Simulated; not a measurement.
# Au-Al-Al-Au stack of (111) layers: Migdal–Eliashberg transition temperature, part 2 of 2

Wanted: λ, ω_log and Tc of Au-Al-Al-Au stack of (111) layers. The cell shown first is a relaxed one, from steps not shown here.

DFT PBEsol, scalar-relativistic, plane waves, PAW; PAW set soft_1.

So far, coupling constant λ: step 2 (coupling and resistivity: q 3×3×1, k 9×9×1, scattering …) 0.415.

## (3) Resistivity: scattering mesh 24×24×1

The next rung changes the scattering mesh, which samples the Fermi surface.

Contents of input.yaml:

```yaml
crystal:
  lattice:
    - [2.9186906146, 0.0, 0.0]
    - [-1.4593453073, 2.527660218, 0.0]
    - [0.0, 0.0, 37.8296148056]
  atoms:
    - { symbol: Au, position: [0.0, 0.0, 0.1553554897] }
    - { symbol: Al, position: [0.3333333333, 0.6666666667, 0.2088721601] }
    - { symbol: Al, position: [0.6666666667, 0.3333333333, 0.267337024] }
    - { symbol: Au, position: [0.0, 0.0, 0.3208536944] }
  periodic: [true, true, false]
kpoints:
  mp_grid: { grid: [9, 9, 1] }
hamiltonian:
  xc: pbesol
  pseudopotentials: { kind: paw, paw: { folder: soft_1 }, xc_functional: pbe }
scf:
  occupations: { method: methfessel_paxton, width: 0.2 }
output:
  eigenvalues: true
phonons:
  method: dfpt
  qmesh: [3, 3, 1]
  temperatures: { t_max: 1000, t_step: 50 }
  qpath:
    path:
      - [0.0, 0.0, 0.0]
      - [0.5, 0.0, 0.0]
      - [0.33333333, 0.33333333, 0.0]
      - [0.0, 0.0, 0.0]
    npoints: 10
  electrical_resistivity:
    mesh: [24, 24, 1]
    temperatures: [20.0, 50.0, 77.0, 100.0, 150.0, 200.0, 300.0, 400.0, 600.0, 800.0]
  superconductivity: { mesh: [24, 24, 1] }
```

Launch:

```console
$ dft run input.yaml --threads 4 --pin off --max-ram 12288MiB --backend cpu --events-out ev --progress --plain --runs-dir out
```

Numbers of over 12 decimals in the logs are rounded to 6 here.

The program printed:

```text
[...]
Crystal: 4 atoms, lattice volume = 279.086 Å³
Basis set: ecut = 420 eV, 5407 PW (Γ), exchange–correlation on 40×40×512 points (8 copies of the dense FFT grid, shifted against one another)
Bands: 27, of which v1, the nominal top of the filled ones, is band 22 counted from 1 (21 counted from 0)
Symmetry: 12 space group operations
k-points: 12 of 81 (irreducible under 6 space group operations, time reversal used)
[...]
SCF iter   1: F=—  HF=-27069.230817 eV  |F-HF|=—  |Δ(HF+E_count)|=         —  Δρ=4.62e-2  dr2=2.48e1  ethr=3.10e-3  ⟨swp⟩=15.3  Hψ=2712  notcnv=0
[...]
SCF iter  12: F=-27066.663471 eV  HF=-27066.663471 eV  |F-HF|=5.09e-11  |Δ(HF+E_count)|=  8.37e-10  S|Δr|=    0.00e0  Δρ=1.96e-8  dr2=1.89e-12  ethr=1.00e-12  ⟨swp⟩=18.0  Hψ=2795  notcnv=0
SCF 1 converged in 12 iterations: F = -27066.663471 eV  dr2 = 1.89e-12
[...]
NSCF: frozen V_eff on 12 k-points
[...]
k-points: 12 of 81
SCF iter   1: F=—  HF=-27069.230817 eV  |F-HF|=—  |Δ(HF+E_count)|=         —  Δρ=4.62e-2  dr2=2.48e1  ethr=3.10e-3  ⟨swp⟩=15.3  Hψ=2712  notcnv=0
[...]
SCF iter  12: F=-27066.663471 eV  HF=-27066.663471 eV  |F-HF|=2.00e-10  |Δ(HF+E_count)|=  8.40e-10  S|Δr|=    0.00e0  Δρ=1.99e-8  dr2=2.03e-12  ethr=1.00e-12  ⟨swp⟩=4.1  Hψ=965  notcnv=0
SCF 2 converged in 12 iterations: F = -27066.663471 eV  dr2 = 2.03e-12
[...]
SCF converged after 12 iterations
[...]
Free energy (F): -27066.663471 eV
[...]
Internal energy: -27066.655871 eV  (E = F + TS)
E sigma→0 (E₀):  -27066.661571 eV
Entropy (-TS):   -0.007601 eV (-1.900 meV/atom)
Fermi energy:    -4.848483 eV
[...]
--- Band table (eV; the first three rows and the last of 12) ---
  k-point 0: bands = [... 18 lower, -8.4430, -8.4421, -8.4421, -7.4367, -5.8881, -2.3124, -0.2497 (-0.2615°), -0.0287, ... 1 higher]
  k-point 1: bands = [... 18 lower, -8.8479, -8.5000, -8.4989, -7.0228, -5.2887, -1.9540, 0.0292 (0.0182°), 0.2770, ... 1 higher]
  k-point 2: bands = [... 18 lower, -8.8878, -8.6140, -8.6127, -6.2456, -4.0734, -1.6620, -0.7568 (-0.7568°), 0.8512, ... 1 higher]
  k-point 11: bands = [... 18 lower, -7.0833, -7.0833, -6.7677, -5.1251, -3.3673, -3.3673, -2.7805, -1.2561, ... 1 higher]
  ° read free of the cell's end (the report's vacuum.weakly_bound_levels)
[...]
ASR residual: 1.199e-5 → 0.000e0 eV/Å²; symmetrization residual: 6.950e-7 eV/Å²
[...]
ASR residual per site (eV/Å²): 3.64e-6 1.08e-5 1.20e-5 3.75e-6
[...]
--- Phonons (arbitrary-q DFPT): 3 irreducible q on the 3×3×1 mesh ---
[...]
interpolated dispersion: 31 rows × 12 modes
[...]
--- Electrical resistivity: potentials and phonons of a 3×3×1 supercell ---
[...]
at the Fermi level of each mesh (of a tensor half of its trace):
[...]
24×24×1                     0.6074              3.5423    0.3663    0.3234          10.609
        12×12×1                     0.6955              3.2678    0.4152    0.3741          11.621
          6×6×1                    13.6447              2.6534    8.1590   13.7395          33.655
  resistivity on the deck's mesh, µΩ·cm:
[...]
20.00     3.9784e-1              no     3.9784e-1     3.9784e-1      0.0000e0       4.9542e-1         4.5118e-1
     50.00      2.6476e0              no      2.6476e0      2.6476e0      0.0000e0        2.8270e0          2.8728e0
     77.00      5.2125e0              no      5.2125e0      5.2125e0      0.0000e0        5.4387e0          5.6301e0
    100.00      7.6924e0              no      7.6924e0      7.6924e0      0.0000e0        7.9359e0          8.3248e0
    150.00      1.3460e1              no      1.3460e1      1.3460e1      0.0000e0        1.3714e1          1.4664e1
    200.00      1.9315e1              no      1.9315e1      1.9315e1      0.0000e0        1.9602e1          2.1122e1
    300.00      3.0977e1              no      3.0977e1      3.0977e1      0.0000e0        3.1428e1          3.3951e1
    400.00      4.2738e1              no      4.2738e1      4.2738e1      0.0000e0        4.3533e1          4.6830e1
    600.00      6.7021e1              no      6.7021e1      6.7021e1      0.0000e0        6.9157e1          7.3281e1
    800.00      9.2234e1              no      9.2234e1      9.2234e1      0.0000e0        9.6322e1          1.0063e2
  sheet resistance at 20 K: 1.052 Ω
[...]
sheet resistance at 50 K: 6.999 Ω
[...]
sheet resistance at 77 K: 13.78 Ω
[...]
sheet resistance at 100 K: 20.33 Ω
[...]
sheet resistance at 150 K: 35.58 Ω
[...]
sheet resistance at 200 K: 51.06 Ω
[...]
sheet resistance at 300 K: 81.88 Ω
[...]
sheet resistance at 400 K: 113.0 Ω
[...]
sheet resistance at 600 K: 177.2 Ω
[...]
sheet resistance at 800 K: 243.8 Ω
[...]
vibrations of 9 cells: unjudged by the run; compare a larger repeat
[...]
--- Superconductivity: potentials and phonons of a 3×3×1 supercell ---
           mesh         λ    ħω_log (meV)  μ* declared at (meV)
        24×24×1    0.3663          10.609               19.815
        12×12×1    0.4152          11.621               20.768
          6×6×1    8.1590          33.655               36.575
  λ by the species' shares of the modes' patterns: Au 0.2272, Al 0.1390
[...]
0.08      0.512         0.521         0.393         0.400         0.483         0.497          0.496
      0.10      0.300         0.305         0.220         0.224         0.289         0.297          0.296
      0.12      0.156         0.158         0.112         0.114         0.161         0.166          0.165
      0.13      0.106         0.108    none_found    none_found         0.117         0.121          0.120
      0.14      0.069         0.070    none_found    none_found    none_found    none_found     none_found
      0.16      0.024         0.024    none_found    none_found    none_found    none_found     none_found
      0.20      0.001         0.001    none_found    none_found    none_found    none_found     none_found
  none_found: no transition down to 0.1 K
[...]
vibrations of 9 cells: unjudged by the run; compare a larger repeat
[...]
```

It took 5.8 min on 4 threads of Arm Neoverse V1, shared host; peak memory 3.3 GiB.

Numbers from this step:

```
sheet resistance 300K                : 81.88 Ω/square, mean in the plane
resistivity at 300 K                 : 30.98 μΩ cm, mean of the axes, of the whole cell with its vacuum
coupling constant λ                  : 0.3663
density of states at the Fermi level : 0.6074 states/eV a spin and cell
log mean phonon energy ħω_log        : 10.61 meV
transport coupling constant λ_tr     : 0.3234, 0.3234, 0 (xx, yy, zz)
Drude plasma energy                  : 3.542, 3.542, 0 eV (xx, yy, zz), of the whole cell with its vacuum
second-moment phonon energy ħω₂      : 19.82 meV
```

An empty cell: under 1 mK by a formula, or no transition down to the floor of the Eliashberg search. Transition temperatures:

```csv
μ*,McMillan Tc (K),Allen–Dynes Tc (K),isotropic Fermi-surface Tc (K),isotropic full bandwidth Tc (K),anisotropic Fermi-surface Tc (K),anisotropic full bandwidth Tc (K),anisotropic narrow window Tc (K)
0.08,0.512,0.521,0.393,0.4,0.483,0.497,0.496
0.1,0.3,0.305,0.22,0.224,0.289,0.297,0.296
0.12,0.156,0.158,0.112,0.114,0.161,0.166,0.165
0.13,0.106,0.108,-,-,0.117,0.121,0.12
0.14,0.0689,0.0698,-,-,-,-,-
0.16,0.024,0.0243,-,-,-,-,-
0.2,-,-,-,-,-,-,-
```

Between step 2 and this run (scattering mesh 24×24×1) the value for the coupling constant λ moves from 0.415 to 0.366 (-12 %).

## (4) Coupling and resistivity: q 3×3×1, k 12×12×1, scattering 18×18×1

The next rung changes the k mesh of the density and its response; the scattering mesh, which samples the Fermi surface.

input.yaml, as its differences from that of step 3:

```diff
@@ -12,3 +12,3 @@
 kpoints:
-  mp_grid: { grid: [9, 9, 1] }
+  mp_grid: { grid: [12, 12, 1] }
 hamiltonian:
@@ -32,4 +32,4 @@
   electrical_resistivity:
-    mesh: [24, 24, 1]
+    mesh: [18, 18, 1]
     temperatures: [20.0, 50.0, 77.0, 100.0, 150.0, 200.0, 300.0, 400.0, 600.0, 800.0]
-  superconductivity: { mesh: [24, 24, 1] }
+  superconductivity: { mesh: [18, 18, 1] }
```

The program printed:

```text
[...]
Crystal: 4 atoms, lattice volume = 279.086 Å³
Basis set: ecut = 420 eV, 5407 PW (Γ), exchange–correlation on 40×40×512 points (8 copies of the dense FFT grid, shifted against one another)
Bands: 27, of which v1, the nominal top of the filled ones, is band 22 counted from 1 (21 counted from 0)
Symmetry: 12 space group operations
k-points: 19 of 144 (irreducible under 6 space group operations, time reversal used)
[...]
SCF iter   1: F=—  HF=-27069.205757 eV  |F-HF|=—  |Δ(HF+E_count)|=         —  Δρ=4.61e-2  dr2=2.35e1  ethr=3.10e-3  ⟨swp⟩=15.3  Hψ=4347  notcnv=0
[...]
SCF iter  12: F=-27066.607375 eV  HF=-27066.607375 eV  |F-HF|=1.53e-10  |Δ(HF+E_count)|=  3.46e-10  S|Δr|=    0.00e0  Δρ=2.11e-8  dr2=2.60e-12  ethr=1.00e-12  ⟨swp⟩=19.1  Hψ=4372  notcnv=0
SCF 1 converged in 12 iterations: F = -27066.607375 eV  dr2 = 2.60e-12
[...]
k-points: 19 of 144
SCF iter   1: F=—  HF=-27069.205757 eV  |F-HF|=—  |Δ(HF+E_count)|=         —  Δρ=4.61e-2  dr2=2.35e1  ethr=3.10e-3  ⟨swp⟩=15.3  Hψ=4347  notcnv=0
[...]
SCF iter  12: F=-27066.607375 eV  HF=-27066.607375 eV  |F-HF|=2.91e-11  |Δ(HF+E_count)|=  3.64e-10  S|Δr|=    0.00e0  Δρ=2.04e-8  dr2=2.28e-12  ethr=1.00e-12  ⟨swp⟩=3.7  Hψ=1385  notcnv=0
SCF 2 converged in 12 iterations: F = -27066.607375 eV  dr2 = 2.28e-12
[...]
SCF converged after 12 iterations
[...]
Free energy (F): -27066.607375 eV
[...]
Internal energy: -27066.611734 eV  (E = F + TS)
E sigma→0 (E₀):  -27066.608465 eV
Entropy (-TS):   0.004359 eV (1.090 meV/atom)
Fermi energy:    -4.873632 eV
[...]
--- Band table (eV; the first three rows and the last of 19) ---
  k-point 0: bands = [... 18 lower, -8.2700, -8.2691, -8.2691, -7.3165, -5.7663, -2.1920, -0.2205 (-0.2342°), -0.0036, ... 1 higher]
  k-point 1: bands = [... 18 lower, -8.5241, -8.3029, -8.3018, -7.0518, -5.4050, -1.9869, -0.0628 (-0.0759°), 0.1698, ... 1 higher]
  k-point 2: bands = [... 18 lower, -8.9954, -8.3879, -8.3865, -6.5371, -4.5841, -1.4578, 0.4072 (0.3957°), 0.4451, ... 1 higher]
  k-point 18: bands = [... 18 lower, -6.9366, -6.9366, -6.6229, -4.9657, -3.2157, -3.2157, -2.6089, -1.0844, ... 1 higher]
  ° read free of the cell's end (the report's vacuum.weakly_bound_levels)
[...]
ASR residual: 1.604e-5 → 0.000e0 eV/Å²; symmetrization residual: 3.982e-7 eV/Å²
[...]
ASR residual per site (eV/Å²): 9.61e-6 1.49e-5 1.60e-5 9.22e-6
[...]
--- Phonons (arbitrary-q DFPT): 3 irreducible q on the 3×3×1 mesh ---
[...]
interpolated dispersion: 31 rows × 12 modes
[...]
--- Electrical resistivity: potentials and phonons of a 3×3×1 supercell ---
[...]
at the Fermi level of each mesh (of a tensor half of its trace):
[...]
18×18×1                     0.6968              3.7427    0.4128    0.3866          10.589
          9×9×1                     0.6451              3.8031    0.4023    0.3867          12.616
  resistivity on the deck's mesh, µΩ·cm:
[...]
20.00     4.3549e-1              no     4.3549e-1     4.3549e-1      0.0000e0       5.5090e-1         4.6972e-1
     50.00      2.8246e0              no      2.8246e0      2.8246e0      0.0000e0        3.0213e0          2.9507e0
     77.00      5.4906e0              no      5.4906e0      5.4906e0      0.0000e0        5.7460e0          5.7319e0
    100.00      8.0486e0              no      8.0486e0      8.0486e0      0.0000e0        8.3306e0          8.4335e0
    150.00      1.3927e1              no      1.3927e1      1.3927e1      0.0000e0        1.4242e1          1.4723e1
    200.00      1.9793e1              no      1.9793e1      1.9793e1      0.0000e0        2.0203e1          2.1034e1
    300.00      3.1231e1              no      3.1231e1      3.1231e1      0.0000e0        3.2144e1          3.3340e1
    400.00      4.2458e1              no      4.2458e1      4.2458e1      0.0000e0        4.4257e1          4.5412e1
    600.00      6.4668e1             yes      6.4668e1      6.4668e1      0.0000e0        6.9024e1          6.9298e1
    800.00      8.6758e1             yes      8.6758e1      8.6758e1      0.0000e0        9.4398e1          9.3100e1
  sheet resistance at 20 K: 1.151 Ω
[...]
sheet resistance at 50 K: 7.467 Ω
[...]
sheet resistance at 77 K: 14.51 Ω
[...]
sheet resistance at 100 K: 21.28 Ω
[...]
sheet resistance at 150 K: 36.82 Ω
[...]
sheet resistance at 200 K: 52.32 Ω
[...]
sheet resistance at 300 K: 82.56 Ω
[...]
sheet resistance at 400 K: 112.2 Ω
[...]
sheet resistance at 600 K: 170.9 Ω
[...]
sheet resistance at 800 K: 229.3 Ω
[...]
not converged in the mesh (λ; the resistivity at 20 K by 20.87 %; the resistivity at 50 K by 15.31 %; the resistivity at 77 K by 12.17 %; the resistivity at 100 K by 10.74 %; the resistivity at 150 K by 8.59 %; the resistivity at 200 K by 6.73 %; the resistivity at 300 K by 4.02 %; the resistivity at 400 K by 2.54 %): between neighbouring meshes, the two finest first, λ moves by 2.53 %, λ_tr by 0.02 % and the resistivity by up to 20.87 %; an estimate, no bound, puts it up to 9.8e-7 % above the Boltzmann equation's exact value after up to 5 iterations (at most 30 are made, fewer where the estimate is under 1.0e-6 % of each spin channel's own resistivity)
  vibrations of 9 cells: unjudged by the run; compare a larger repeat
[...]
--- Superconductivity: potentials and phonons of a 3×3×1 supercell ---
           mesh         λ    ħω_log (meV)  μ* declared at (meV)
        18×18×1    0.4128          10.589               19.845
          9×9×1    0.4023          12.616               21.924
  λ by the species' shares of the modes' patterns: Au 0.2568, Al 0.1559
[...]
0.08      0.927         0.946         0.725         0.724         0.859         0.858          0.859
      0.10      0.614         0.626         0.458         0.459         0.565         0.566          0.565
      0.12      0.376         0.383         0.271         0.272         0.354         0.356          0.354
      0.13      0.284         0.288         0.202         0.204         0.274         0.276          0.274
      0.14      0.208         0.211         0.148         0.150         0.209         0.211          0.209
      0.16      0.099         0.101    none_found    none_found         0.116         0.118          0.116
      0.20      0.012         0.012    none_found    none_found    none_found    none_found     none_found
  none_found: no transition down to 0.1 K
[...]
vibrations of 9 cells: unjudged by the run; compare a larger repeat
[...]
```

The job ended after 7.9 min (4 threads; peak memory 3.3 GiB).

Numbers from this step:

```
zero-point energy                                 : 0.1102 eV/cell
highest frequency, solved or plainly interpolated : 317.2 cm⁻¹
sheet resistance 300K                             : 82.56 Ω/square, mean in the plane
resistivity at 300 K                              : 31.23 μΩ cm, mean of the axes, of the whole cell with its vacuum
coupling constant λ                               : 0.4128
density of states at the Fermi level              : 0.6968 states/eV a spin and cell
log mean phonon energy ħω_log                     : 10.59 meV
transport coupling constant λ_tr                  : 0.3866, 0.3866, 0 (xx, yy, zz)
Drude plasma energy                               : 3.743, 3.743, 0 eV (xx, yy, zz), of the whole cell with its vacuum
second-moment phonon energy ħω₂                   : 19.84 meV
```

An empty cell: under 1 mK by a formula, or no transition down to the floor of the Eliashberg search. Transition temperatures:

```csv
μ*,McMillan Tc (K),Allen–Dynes Tc (K),isotropic Fermi-surface Tc (K),isotropic full bandwidth Tc (K),anisotropic Fermi-surface Tc (K),anisotropic full bandwidth Tc (K),anisotropic narrow window Tc (K)
0.08,0.927,0.946,0.725,0.724,0.859,0.858,0.859
0.1,0.614,0.626,0.458,0.459,0.565,0.566,0.565
0.12,0.376,0.383,0.271,0.272,0.354,0.356,0.354
0.13,0.284,0.288,0.202,0.204,0.274,0.276,0.274
0.14,0.208,0.211,0.148,0.15,0.209,0.211,0.209
0.16,0.0995,0.101,-,-,0.116,0.118,0.116
0.2,0.0115,0.0117,-,-,-,-,-
```

The Eliashberg function α²F has structure finer than the step of the table below, so its rows give means over 2 meV, whole bins alone (the curve runs from 0.171 to 43.6 meV). Peaks (meV: height): α²F 7.0: 0.267, 12.5: 0.0961, 25.8: 0.158, 31.3: 0.185, 37.1: 0.339; α²F tr 7.0: 0.244, 12.5: 0.0872, 25.8: 0.181, 29.6: 0.105, 31.3: 0.151, 37.1: 0.295.

The Eliashberg function α²F by phonon energy; means over each step:

```csv
phonon energy (meV),α²F,α²F tr
2,0.0117,0.00960
4,0.0461,0.0425
6,0.140,0.140
8,0.130,0.120
10,0.0286,0.0267
12,0.0556,0.0482
14,0.0188,0.0127
16,0.00485,0.00563
18,0.00928,0.0115
20,0.0236,0.0326
22,0.0451,0.0599
24,0.0899,0.104
26,0.124,0.127
28,0.0781,0.0707
30,0.101,0.0860
32,0.0972,0.0878
34,0.0617,0.0493
36,0.173,0.143
38,0.239,0.206
40,0.0503,0.0360
42,0.0333,0.0261
```

The Eliashberg function α²F has structure finer than the step of the table below, so its rows give means over 2 meV, whole bins alone (the curve runs from 0.171 to 43.6 meV). Peaks (meV: height): α²F 7.0: 0.267, 12.5: 0.0961, 25.8: 0.158, 31.3: 0.185, 37.1: 0.339; Au 7.0: 0.259, 12.5: 0.0921; Al 25.8: 0.151, 31.3: 0.175, 37.1: 0.334.

The Eliashberg function α²F by phonon energy; means over each step:

```csv
phonon energy (meV),α²F,Au,Al
2,0.0117,0.0104,0.00128
4,0.0461,0.0434,0.00272
6,0.140,0.135,0.00533
8,0.130,0.127,0.00340
10,0.0286,0.0275,0.00109
12,0.0556,0.0532,0.00248
14,0.0188,0.0175,0.00119
16,0.00485,4.0e-4,0.00444
18,0.00928,6.0e-4,0.00866
20,0.0236,0.00102,0.0226
22,0.0451,0.00173,0.0434
24,0.0899,0.00407,0.0858
26,0.124,0.00553,0.118
28,0.0781,0.00410,0.0740
30,0.101,0.00622,0.0949
32,0.0972,0.00470,0.0924
34,0.0617,0.00198,0.0597
36,0.173,0.00370,0.169
38,0.239,0.00380,0.235
40,0.0503,0.00123,0.0491
42,0.0333,9.4e-4,0.0324
```

Anisotropic full-bandwidth solution, weighted at the Fermi level. Gaps:

```csv
mu*,T (K),mean gap (meV),5 % (meV),95 % (meV),mean Z
0.1,0.142,0.0807,0.0538,0.106,1.41
0.1,0.283,0.0765,0.0505,0.1,1.41
0.1,0.425,0.0611,0.0396,0.0808,1.41
0.1,0.51,0.0411,0.0263,0.0546,1.41
0.13,0.0691,0.0384,0.0229,0.052,1.41
0.13,0.138,0.0362,0.0212,0.0493,1.41
0.13,0.207,0.0288,0.0165,0.0396,1.41
0.13,0.249,0.0193,0.0109,0.0267,1.41
0.16,0.0295,0.0157,0.00773,0.0224,1.41
0.16,0.059,0.0148,0.00705,0.0211,1.41
0.16,0.0885,0.0117,0.00537,0.0169,1.41
0.16,0.106,0.00783,0.00351,0.0114,1.41
```

dTc/da2F against phonon energy:

```csv
phonon energy (meV),dTc/da2F (K/meV)
2,2.61
4,1.62
6,1.19
8,0.931
10,0.764
12,0.646
14,0.558
16,0.489
18,0.434
20,0.389
22,0.353
24,0.322
26,0.295
28,0.272
30,0.252
32,0.234
34,0.218
36,0.205
38,0.192
40,0.181
42,0.171
```

The share of the Fermi-level states by lambda of a state:

```csv
lambda of a state,share of the Fermi-level states
0.3370,0.114
0.3460,0.0213
0.3550,0.0428
0.3640,1.0e-4
0.3730,0.002
0.3820,0.0367
0.3910,0.191
0.3990,0.0084
0.4080,0.0653
0.4170,0.0897
0.4260,0.0445
0.4350,0.0057
0.4440,0.102
0.4530,0.0194
0.4620,0.177
0.4700,0
0.4790,0
0.4880,0.0665
0.4970,0
0.5060,0
0.5150,0
0.5240,0.0138
0.5330,0
0.5410,1.0e-4
```

## (5) Outcome

```json
{
 "meshes": "q 3×3×1, k 12×12×1, scattering 18×18×1",
 "coupling constant λ": "0.413",
 "log mean phonon energy ħω_log": "10.6 meV",
 "Allen–Dynes Tc at μ* = 0.1": "0.626 K",
 "Allen–Dynes Tc at μ* = 0.13": "0.288 K",
 "anisotropic Eliashberg Tc at μ* = 0.1": "0.566 K",
 "anisotropic Eliashberg Tc at μ* = 0.13": "0.276 K"
}
```

**Reading.** In the last run (PBEsol, q 3×3×1, k 12×12×1, scattering 18×18×1), with λ = 0.41 and ħω_log = 10.6 meV, Tc at μ* = 0.13 is 0.28 K by McMillan's formula, 0.29 K by Allen and Dynes's and 0.28 K by the anisotropic Eliashberg equations. Raising μ* from 0.10 to 0.16 lowers the Allen–Dynes value from 0.63 to 0.10 K. The mean gap at a quarter of Tc gives 2Δ/k_B Tc = 3.23, against 3.53 in weak-coupling theory. The gap spreads from 0.023 to 0.052 meV over nine tenths of the Fermi surface. By the run's own test λ is not converged in the fine mesh: it moves by 3 % between the two finest, and by up to 1865 % in the other runs. The run's transport test calls it not converged in the mesh; ρ(300 K) moves by 4 % in the component that moves most. Over the runs, λ takes the values 0.415, 0.366 and 0.413, in the order shown. No spin–orbit coupling, which matters for Au. The structure is a hand-built model. μ* is a typed number, phonons are harmonic, and spin fluctuations are left out; at μ* = 0.13 McMillan's formula turns 1 % in λ into about 7.2 % in Tc.

[Logs are printed without paths, hosts, clocks, repeated set-up lines and the standing remarks that a program may print on its own settings, such as how far it seeks lower states.]

[Hosts, paths, dates, database ids (printed as entryN), source tags and the programs' standing remarks are cut or masked in the printed files.]
